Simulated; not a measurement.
# HfB2/SiC/Cd: conductance for both polarities, part 5 of 6

Wanted: the change of resistance of HfB2/SiC/Cd with the barrier's polarity. The lower electrode is HfB2 AlB2(0001), the upper one Cd hcp(0001); the barrier is SiC wurtzite(0001) (whole bilayers). In the first transport cell, after relaxation, the nearest pair of electrode and barrier is Hf–C at 2.51 Å, at a slant, at the lower face and Cd–Si at 3.13 Å, at a slant, at the upper one. All share a net of side 3.15 Å, which strains the lower electrode by +0.0 %, the upper one by +4.0 % and the barrier by +1.9 %, against typed lattice constants near PBE's. The first steps treat the bulk electrodes alone.

PBE DFT, plane waves, PAW files (the session's first sound run).

So far, transmission at the Fermi level (a spin, zone mean): step 5 (the open system: T(E), polarity C face on the lower electrode, gap between the …) 0.00255; step 6 (conductance on a fine mesh, polarity C face on the lower electrode, gap between …) 0.00232. Also channels of the lower lead: step 5 0.340; step 6 0.321.

**8. Transmission over a wide range of energy, polarity Si face on the lower electrode, gap between the electrodes 12.93 Å**

This step: PBE DFT, plane waves, PAW files; ballistic transmission by layer matching between semi-infinite leads.

System of this step: HfB2/SiC/Cd. The cell holds 41 atoms: 8 Hf, 14 B, 4 Si, 4 C and 11 Cd. Cell: a = 3.150 Å, b = 3.150 Å, c = 77.405 Å, α = 90.0°, β = 90.0°, γ = 120.0°. Regions: left electrode, 22 atoms (8 Hf and 14 B); barrier, 8 atoms (4 Si and 4 C); right electrode, 11 atoms (11 Cd). Vacuum lies along c.

A wide window again for the changed junction, to set beside the first polarity.

File input.yaml:

```yaml
crystal:
  lattice:
    - [3.15, 0.0, 0.0]
    - [-1.575, 2.7279800219, 0.0]
    - [0.0, 0.0, 77.4045414349]
  atoms:
    - { symbol: Hf, position: [0.0, 0.0, 0.0904339703] }
    - { symbol: B, position: [0.33333333, 0.66666667, 0.112947382] }
    - { symbol: B, position: [0.66666667, 0.33333333, 0.112947382] }
    - { symbol: Hf, position: [0.0, 0.0, 0.1354607937] }
    - { symbol: B, position: [0.33333333, 0.66666667, 0.1579742055] }
    - { symbol: B, position: [0.66666667, 0.33333333, 0.1579742055] }
    - { symbol: Hf, position: [0.0, 0.0, 0.1804876172] }
    - { symbol: B, position: [0.33333333, 0.66666667, 0.2030010289] }
    - { symbol: B, position: [0.66666667, 0.33333333, 0.2030010289] }
    - { symbol: Hf, position: [0.0, 0.0, 0.2255144407] }
    - { symbol: B, position: [0.33333333, 0.66666667, 0.2480278524] }
    - { symbol: B, position: [0.66666667, 0.33333333, 0.2480278524] }
    - { symbol: Hf, position: [0.0, 0.0, 0.2705412641] }
    - { symbol: B, position: [0.33333333, 0.66666667, 0.2930546759] }
    - { symbol: B, position: [0.66666667, 0.33333333, 0.2930546759] }
    - { symbol: Hf, position: [0.0, 0.0, 0.3155680876] }
    - { symbol: B, position: [0.33333333, 0.66666667, 0.3380814993] }
    - { symbol: B, position: [0.66666667, 0.33333333, 0.3380814993] }
    - { symbol: Hf, position: [0.0, 0.0, 0.3605949111] }
    - { symbol: B, position: [0.33333333, 0.66666667, 0.3831083228] }
    - { symbol: B, position: [0.66666667, 0.33333333, 0.3831083228] }
    - { symbol: Hf, position: [0.0, 0.0, 0.4048577116] }
    - { symbol: Si, position: [0.33333333, 0.66666667, 0.4367334985] }
    - { symbol: C, position: [0.66666667, 0.33333333, 0.4452870359] }
    - { symbol: Si, position: [0.66666667, 0.33333333, 0.47021865] }
    - { symbol: C, position: [0.33333333, 0.66666667, 0.4779667206] }
    - { symbol: Si, position: [0.33333333, 0.66666667, 0.5028684929] }
    - { symbol: C, position: [0.66666667, 0.33333333, 0.5105320437] }
    - { symbol: Si, position: [0.66666667, 0.33333333, 0.5355648195] }
    - { symbol: C, position: [0.33333333, 0.66666667, 0.5427485198] }
    - { symbol: Cd, position: [0.66666667, 0.33333333, 0.571862248] }
    - { symbol: Cd, position: [0.33333333, 0.66666667, 0.6046013496] }
    - { symbol: Cd, position: [0.66666667, 0.33333333, 0.638486314] }
    - { symbol: Cd, position: [0.33333333, 0.66666667, 0.6723712785] }
    - { symbol: Cd, position: [0.66666667, 0.33333333, 0.7062562429] }
    - { symbol: Cd, position: [0.33333333, 0.66666667, 0.7401412074] }
    - { symbol: Cd, position: [0.66666667, 0.33333333, 0.7740261719] }
    - { symbol: Cd, position: [0.33333333, 0.66666667, 0.8079111363] }
    - { symbol: Cd, position: [0.66666667, 0.33333333, 0.8417961008] }
    - { symbol: Cd, position: [0.33333333, 0.66666667, 0.8756810653] }
    - { symbol: Cd, position: [0.66666667, 0.33333333, 0.9095660297] }
kpoints:
  mp_grid: { grid: [12, 12, 1] }
scf:
  occupations: { method: fermi_dirac, width: 0.1 }
  max_iter: 150
hamiltonian:
  xc: pbe
output:
  transmission:
    kmesh: [12, 12]
    e_range: [-2, 3]
    de: 0.1
    leads: [[9, 12], [35, 37]]
  dos: { projected: true, e_range: [-6, 5], de: 0.05 }
  write_potential: true
  write_density: true
  volumetric_format: npy
```

Launch:

```console
$ dft run input.yaml --threads 4 --pin off --max-ram 12288MiB --backend cpu --events-out ev --progress --plain --runs-dir out
```

Numbers of over 12 decimals in the logs are rounded to 6 here.

The program printed:

```text
[...]
Crystal: 41 atoms, lattice volume = 665.148 Å³
Basis set: ecut = 420 eV, 12883 PW (Γ)
Bands: 302, of which v1, the nominal top of the filled ones, is band 251 counted from 1 (250 counted from 0)
Symmetry: 6 space group operations
[...]
k-points: 19 of 144 (time reversal used)
[...]
SCF iter   1: F=—  HF=-222319.685193 eV  |F-HF|=—  |Δ(HF+E_count)|=         —  Δρ=9.02e-3  dr2=1.73e2  ethr=1.77e-3  ⟨swp⟩=7.2  Hψ=22874  notcnv=0  defer=236
[...]
SCF iter  11: F=-222319.034055 eV  HF=-222319.034055 eV  |F-HF|=4.37e-8  |Δ(HF+E_count)|=   1.74e-8  Δρ=9.37e-7  dr2=5.29e-8  ethr=1.99e-11  ⟨swp⟩=19.8  Hψ=32912  notcnv=0
SCF 1 converged in 11 iterations: F = -222319.034055 eV  dr2 = 5.29e-8
[...]
transmission: 119 of 1178 steps passed
transmission: 237 of 1178 steps passed
[...]
transmission: 1178 of 1178 steps passed
[...]
SCF converged after 11 iterations
Free energy (F): -222319.034055 eV
[...]
Internal energy: -222318.738125 eV  (E = F + TS)
E sigma→0 (E₀):  -222318.886090 eV
Entropy (-TS):   -0.295930 eV (-7.218 meV/atom)
Fermi energy:    12.926265 eV
[...]
--- Band table (eV; the first three rows and the last of 19) ---
  k-point 0: bands = [... 247 lower, 12.4925, 12.8038, 13.2172, 13.2845, 13.2845, 13.4148, 13.5217, 13.5217, ... 47 higher]
  k-point 1: bands = [... 247 lower, 12.4309, 12.6345, 13.0329, 13.2542, 13.3323, 13.4031, 13.4877, 13.8378, ... 47 higher]
  k-point 2: bands = [... 247 lower, 12.1763, 12.2333, 12.2915, 12.5523, 12.6836, 12.7658, 13.6851, 13.8156, ... 47 higher]
  k-point 18: bands = [... 247 lower, 12.8788, 12.9125, 12.9935, 13.1072, 13.1073, 13.1540, 13.2503, 13.3953, ... 47 higher]
--- Transmission ---
  basis      : 73 plane waves across, 62 finite elements along
  points     : 19, standing for a mesh of 12 x 12
[...]
channels       : 3.402778e-1 a spin
[...]
slowest decay  : 0.0917 /Å at (0.2500, 0.1667)
[...]
channels       : 1.090278e0 a spin
[...]
slowest decay  : 0.0183 /Å at (0.1667, 0.1667)
  junction   : crystal 0 to crystal 1, 19.37 to 54.05 Å
    transmission   : 4.575410e-3 a spin
[...]
```

The job ended after 7.4 min (4 threads of Arm Neoverse V1, shared host; peak memory 6.3 GiB).

Numbers from this step:

| Item | Value |
| --- | --- |
| free energy | -222319.0341 eV |
| Fermi energy | 12.93 eV |
| transmission at the Fermi level (a spin, zone mean) | 0.004575 |
| channels of the lower lead | 0.3403 |
| channels of the upper lead | 1.090 |
| potential step in the lower lead | 45.1 meV |
| potential step in the upper lead | 10.9 meV |

One spin. Table of transmission, zone mean by energy, zero at the Fermi level:

| energy (eV) | transmission, zone mean |
| --- | --- |
| -2.00 | 0.365 |
| -1.80 | 0.234 |
| -1.50 | 0.124 |
| -1.30 | 0.0970 |
| -1.10 | 0.117 |
| -1.00 | 0.110 |
| -0.80 | 0.0901 |
| -0.60 | 0.0549 |
| -0.30 | 0.0117 |
| -0.10 | 0.00563 |
| 0.00 | 0.00458 |
| 0.10 | 0.00343 |
| 0.40 | 0.00442 |
| 0.60 | 0.00765 |
| 0.70 | 0.0453 |
| 0.90 | 0.00374 |
| 1.10 | 0.00256 |
| 1.30 | 0.00265 |
| 1.60 | 0.00469 |
| 1.80 | 0.00702 |
| 2.00 | 0.0257 |
| 2.30 | 0.0480 |
| 2.50 | 0.0402 |
| 2.70 | 0.138 |
| 2.80 | 0.0976 |
| 3.00 | 0.101 |

One spin. The open channels, zone mean by energy, zero at the Fermi level:

| energy (eV) | lower lead | upper lead |
| --- | --- | --- |
| -2.00 | 0.938 | 1 |
| -1.80 | 0.812 | 1 |
| -1.50 | 0.521 | 0.965 |
| -1.30 | 0.646 | 1.05 |
| -1.00 | 0.632 | 0.924 |
| -0.80 | 0.465 | 0.868 |
| -0.60 | 0.174 | 0.826 |
| -0.30 | 0.257 | 0.910 |
| -0.10 | 0.340 | 1.01 |
| 0.00 | 0.340 | 1.09 |
| 0.10 | 0.340 | 1.01 |
| 0.40 | 0.479 | 1.01 |
| 0.60 | 0.688 | 1.23 |
| 0.90 | 0.854 | 1.22 |
| 1.10 | 1.08 | 1.30 |
| 1.30 | 1.28 | 1.30 |
| 1.60 | 1.62 | 1.55 |
| 1.80 | 1.69 | 1.51 |
| 2.00 | 1.60 | 1.47 |
| 2.30 | 1.74 | 1.30 |
| 2.50 | 1.70 | 1.55 |
| 2.80 | 1.97 | 1.65 |
| 3.00 | 2.01 | 1.74 |

Transmission over k1 and k2. At 0.0000 eV from the Fermi level.

Ten even steps from '0' (0.0000) to '9' (0.0922):
```
000000001001
000000000000
000000000000
000003000001
000034430000
000004940000
000003443000
010000030000
000000000000
000000000000
010010000000
000000000000
```
Columns: k1 (b1) from -0.5 to 0.417; rows upwards: k2 (b2) from -0.5 to 0.417.

Open channels of the lower lead over k1 and k2. At 0.0000 eV from the Fermi level.

Ten even steps from '_' (0.00) to '@' (2.00):
```
________________++____++
++______@@______++______
________________________
++__@@____@@____@@__++++
________@@++++@@________
__________++++++________
__________@@++++@@______
++++++__@@____@@____@@__
________________________
++______++______@@______
__++____++______________
____++__++______++__++__
```
Columns: k1 (b1) from -0.5 to 0.417; rows upwards: k2 (b2) from -0.5 to 0.417.

Open channels of the upper lead over k1 and k2. At 0.0000 eV from the Fermi level.

Ten even steps from '_' (0.00) to '@' (3.00):
```
**__--------__**********
------______------**@@**
----__--------__----****
----__----------__----**
**--__------------__--**
**__------------------__
****--__------------__--
--**----__----------__--
--****----__--------__--
--**@@**------______----
************__--------__
****------******------**
```
Columns: k1 (b1) from -0.5 to 0.417; rows upwards: k2 (b2) from -0.5 to 0.417.

Projected DOS an atom over height of the atomic layer and energy from the Fermi level. Layers: Hf B2 Hf B2 Hf B2 Hf B2 Hf B2 Hf B2 Hf B2 Hf Si C Si C Si C Si C Cd Cd Cd Cd Cd Cd Cd Cd Cd Cd Cd; projections on atoms miss part of the total, and the computed bands can run out at the top of the range; a column is the mean of 3 neighbouring layers, the last of those left over.

Values in states/eV, 22 rows by 12 columns, each cell a mean:
```
0.94 0.57 0.81 0.55 0.83 0.37 0.24 0.22 0.03 0.03 0.03 0.02
0.75 0.54 0.87 0.54 0.83 0.39 0.32 0.19 0.03 0.03 0.03 0.02
0.65 0.46 0.71 0.45 0.65 0.34 0.24 0.16 0.04 0.03 0.03 0.03
0.76 0.42 0.66 0.40 0.62 0.28 0.27 0.17 0.04 0.04 0.04 0.05
0.69 0.37 0.56 0.39 0.68 0.29 0.18 0.14 0.05 0.06 0.05 0.05
0.73 0.33 0.54 0.34 0.51 0.13 0.06 0.08 0.07 0.07 0.08 0.08
0.54 0.32 0.47 0.33 0.47 0.08 0.04 0.09 0.11 0.11 0.11 0.09
0.56 0.31 0.46 0.29 0.43 0.05 0.02 0.10 0.11 0.14 0.13 0.14
0.34 0.18 0.30 0.18 0.67 0.21 0.05 0.16 0.18 0.17 0.17 0.19
0.47 0.09 0.16 0.11 0.29 0.06 0.03 0.18 0.20 0.18 0.15 0.18
0.65 0.08 0.10 0.07 0.28 0.04 0.05 0.22 0.21 0.17 0.16 0.15
0.38 0.12 0.18 0.12 0.29 0.08 0.10 0.18 0.11 0.13 0.14 0.14
0.37 0.19 0.26 0.16 0.38 0.17 0.21 0.29 0.14 0.15 0.17 0.19
0.58 0.24 0.37 0.25 0.49 0.33 0.37 0.38 0.19 0.20 0.20 0.26
0.54 0.35 0.47 0.34 0.60 0.42 0.51 0.42 0.24 0.25 0.27 0.27
0.42 0.46 0.53 0.46 0.50 0.38 0.62 0.37 0.19 0.19 0.19 0.26
0.46 0.54 0.53 0.51 0.46 0.42 0.68 0.42 0.24 0.25 0.25 0.29
0.55 0.71 0.72 0.74 0.58 0.51 0.64 0.36 0.23 0.23 0.23 0.25
0.39 0.44 0.44 0.44 0.42 0.40 0.49 0.33 0.21 0.22 0.20 0.25
0.30 0.37 0.35 0.37 0.34 0.40 0.41 0.29 0.20 0.20 0.20 0.23
0.32 0.39 0.35 0.39 0.31 0.31 0.29 0.27 0.24 0.22 0.23 0.21
0.19 0.23 0.21 0.25 0.24 0.37 0.39 0.24 0.15 0.17 0.15 0.16
```
Columns: height of the atomic layer (Å) from 8.74 to 70.4 (not evenly spaced); rows upwards: energy from the Fermi level (eV) from -6 to 5.05.

At the Fermi level the transmission is 0.0046, as a zone mean for one spin on this coarse mesh. At the Fermi level the layers of this cell's barrier hold from 0.015 to 0.36 states an eV and atom. In the worse lead the potential repeats within 45 meV, which the program flags as too much for a lead, so G carries that doubt.

**9. Conductance on a fine mesh, polarity Si face on the lower electrode, gap between the electrodes 12.93 Å**

The conductance of the changed junction, on the mesh and energies of the first conductance run.

Edit input.yaml of step 8 so:

```diff
@@ -56,9 +56,5 @@
   transmission:
-    kmesh: [12, 12]
-    e_range: [-2, 3]
-    de: 0.1
+    kmesh: [30, 30]
+    e_range: [-0.26, 0.27]
+    de: 0.0375
     leads: [[9, 12], [35, 37]]
-  dos: { projected: true, e_range: [-6, 5], de: 0.05 }
-  write_potential: true
-  write_density: true
-  volumetric_format: npy
```

The program printed:

```text
[...]
Crystal: 41 atoms, lattice volume = 665.148 Å³
Basis set: ecut = 420 eV, 12883 PW (Γ)
Bands: 302, of which v1, the nominal top of the filled ones, is band 251 counted from 1 (250 counted from 0)
Symmetry: 6 space group operations
[...]
k-points: 19 of 144 (time reversal used)
[...]
SCF iter   1: F=—  HF=-222319.685193 eV  |F-HF|=—  |Δ(HF+E_count)|=         —  Δρ=9.02e-3  dr2=1.73e2  ethr=1.77e-3  ⟨swp⟩=7.2  Hψ=22874  notcnv=0  defer=236
[...]
SCF iter  11: F=-222319.034055 eV  HF=-222319.034055 eV  |F-HF|=4.37e-8  |Δ(HF+E_count)|=   1.74e-8  Δρ=9.37e-7  dr2=5.29e-8  ethr=1.99e-11  ⟨swp⟩=19.8  Hψ=32912  notcnv=0
SCF 1 converged in 11 iterations: F = -222319.034055 eV  dr2 = 5.29e-8
[...]
transmission: 507 of 5005 steps passed
transmission: 1002 of 5005 steps passed
[...]
transmission: 5005 of 5005 steps passed
SCF converged after 11 iterations
Free energy (F): -222319.034055 eV
[...]
Internal energy: -222318.738125 eV  (E = F + TS)
E sigma→0 (E₀):  -222318.886090 eV
Entropy (-TS):   -0.295930 eV (-7.218 meV/atom)
Fermi energy:    12.926265 eV
[...]
--- Band table (eV; the first three rows and the last of 19) ---
  k-point 0: bands = [... 247 lower, 12.4925, 12.8038, 13.2172, 13.2845, 13.2845, 13.4148, 13.5217, 13.5217, ... 47 higher]
  k-point 1: bands = [... 247 lower, 12.4309, 12.6345, 13.0329, 13.2542, 13.3323, 13.4031, 13.4877, 13.8378, ... 47 higher]
  k-point 2: bands = [... 247 lower, 12.1763, 12.2333, 12.2915, 12.5523, 12.6836, 12.7658, 13.6851, 13.8156, ... 47 higher]
  k-point 18: bands = [... 247 lower, 12.8788, 12.9125, 12.9935, 13.1072, 13.1073, 13.1540, 13.2503, 13.3953, ... 47 higher]
--- Transmission ---
  basis      : 73 plane waves across, 55 finite elements along
  points     : 91, standing for a mesh of 30 x 30
[...]
filled         : 48.9 meV under the level at which it is neutral
    channels       : 3.477778e-1 a spin
[...]
slowest decay  : 0.0360 /Å at (0.1000, 0.0667)
[...]
filled         : 27.8 meV under the level at which it is neutral
    channels       : 1.027778e0 a spin
[...]
slowest decay  : 0.0108 /Å at (0.2667, 0.0333)
  junction   : crystal 0 to crystal 1, 19.37 to 54.05 Å
    transmission   : 4.042391e-3 a spin
[...]
resistance     : 2.3973e-1 Ω µm² beyond half of each lead's own
```

Wall time 6.6 min (4 threads); peak memory 5.3 GiB.

This step gave:

```
transmission at the Fermi level (a spin, zone mean) : 0.004042
channels of the lower lead                          : 0.3478
channels of the upper lead                          : 1.028
ballistic conductance of the lower lead             : 2.98e14 S/m²
junction conductance                                : 4.13e12 S/m²
error estimates by source, in the log's order       : 0.4, 0, 20, 45.9, 1.7 %
resistance-area product beyond the leads            : 0.2397 Ω um²
```

One spin. Transmission, zone mean against energy, zero at the Fermi level:

| energy (eV) | transmission, zone mean |
| --- | --- |
| -0.260 | 0.00982 |
| -0.223 | 0.00798 |
| -0.185 | 0.00713 |
| -0.147 | 0.00696 |
| -0.110 | 0.00634 |
| -0.072 | 0.00560 |
| -0.035 | 0.00465 |
| 0.003 | 0.00404 |
| 0.040 | 0.00530 |
| 0.077 | 0.00459 |
| 0.115 | 0.00467 |
| 0.152 | 0.00466 |
| 0.190 | 0.00450 |
| 0.228 | 0.00437 |
| 0.265 | 0.00467 |

One spin. The open channels, zone mean by energy, zero at the Fermi level:

| energy (eV) | lower lead | upper lead |
| --- | --- | --- |
| -0.260 | 0.208 | 0.819 |
| -0.223 | 0.201 | 0.899 |
| -0.185 | 0.228 | 0.912 |
| -0.147 | 0.268 | 0.912 |
| -0.110 | 0.308 | 0.928 |
| -0.072 | 0.334 | 0.981 |
| -0.035 | 0.321 | 0.988 |
| 0.003 | 0.348 | 1.03 |
| 0.040 | 0.328 | 0.961 |
| 0.077 | 0.328 | 0.968 |
| 0.115 | 0.421 | 0.974 |
| 0.152 | 0.428 | 1.02 |
| 0.190 | 0.401 | 1.02 |
| 0.228 | 0.401 | 1.02 |
| 0.265 | 0.454 | 1.07 |

Transmission over k1 and k2. At 0.0025 eV from the Fermi level.

Values, 12 rows by 16 columns, each cell a mean:
```
0.0000 0.0000 0.0000 0.0028 0.0092 0.0074 0.0000 0.0000 0.0000 0.0000 0.0022 0.0016 0.0000 0.0006 0.0020 0.0012
0.0011 0.0000 0.0000 0.0000 0.0013 0.0022 0.0000 0.0000 0.0000 0.0000 0.0013 0.0013 0.0000 0.0000 0.0001 0.0014
0.0097 0.0021 0.0000 0.0000 0.0000 0.0041 0.0032 0.0000 0.0000 0.0000 0.0004 0.0114 0.0000 0.0000 0.0000 0.0000
0.0108 0.0103 0.0017 0.0030 0.0000 0.0000 0.0052 0.0000 0.0000 0.0000 0.0030 0.0100 0.0080 0.0054 0.0019 0.0021
0.0000 0.0000 0.0000 0.0036 0.0026 0.0044 0.0173 0.0341 0.0161 0.0078 0.0044 0.0011 0.0000 0.0000 0.0002 0.0005
0.0000 0.0000 0.0000 0.0000 0.0000 0.0012 0.0253 0.0663 0.0718 0.0322 0.0018 0.0000 0.0000 0.0000 0.0000 0.0000
0.0000 0.0000 0.0000 0.0000 0.0000 0.0000 0.0060 0.0350 0.0606 0.0472 0.0135 0.0026 0.0000 0.0000 0.0000 0.0000
0.0012 0.0035 0.0011 0.0010 0.0000 0.0041 0.0058 0.0008 0.0077 0.0145 0.0018 0.0026 0.0035 0.0037 0.0000 0.0006
0.0059 0.0001 0.0004 0.0077 0.0097 0.0076 0.0000 0.0000 0.0000 0.0039 0.0019 0.0000 0.0000 0.0000 0.0077 0.0117
0.0070 0.0001 0.0000 0.0000 0.0030 0.0068 0.0000 0.0000 0.0000 0.0000 0.0055 0.0011 0.0000 0.0000 0.0000 0.0028
0.0001 0.0026 0.0002 0.0000 0.0000 0.0026 0.0002 0.0000 0.0000 0.0000 0.0000 0.0092 0.0007 0.0000 0.0000 0.0000
0.0000 0.0009 0.0013 0.0060 0.0022 0.0058 0.0002 0.0000 0.0000 0.0000 0.0011 0.0126 0.0073 0.0048 0.0000 0.0000
```
Columns: k1 (b1) from -0.5 to 0.467; rows upwards: k2 (b2) from -0.5 to 0.467.

G = 4.1e12 S/m² (1/G = 0.242 Ω µm²), 1.9 times the step before of this kind. The largest error estimate is 46 %, from the leads' potential steps. In the worse lead the potential repeats within 45 meV, which the program flags as too much for a lead, so G carries that doubt.

**10. Electroresistance**

This step: Tunnel electroresistance (G_up - G_down) / G_down from the conductances of both polarities, PBE DFT, plane waves, PAW files.

No new run: the two polarities are divided.

This step gave:

| Item | Value |
| --- | --- |
| conductance, first polarity (S/m²) | 2.15e12 |
| conductance, second polarity (S/m²) | 4.13e12 |
| electroresistance | -48 % |

The two conductances carry error estimates of up to 49 % and 46 %, which the ratio inherits.

(Continued in part 6 of 6.)

[Logs are printed without paths, hosts, clocks, repeated set-up lines and the standing remarks that a program may print on its own settings, such as how far it seeks lower states.]

[Hosts, paths, dates, database ids (printed as entryN), source tags and the programs' standing remarks are cut or masked in the printed files.]
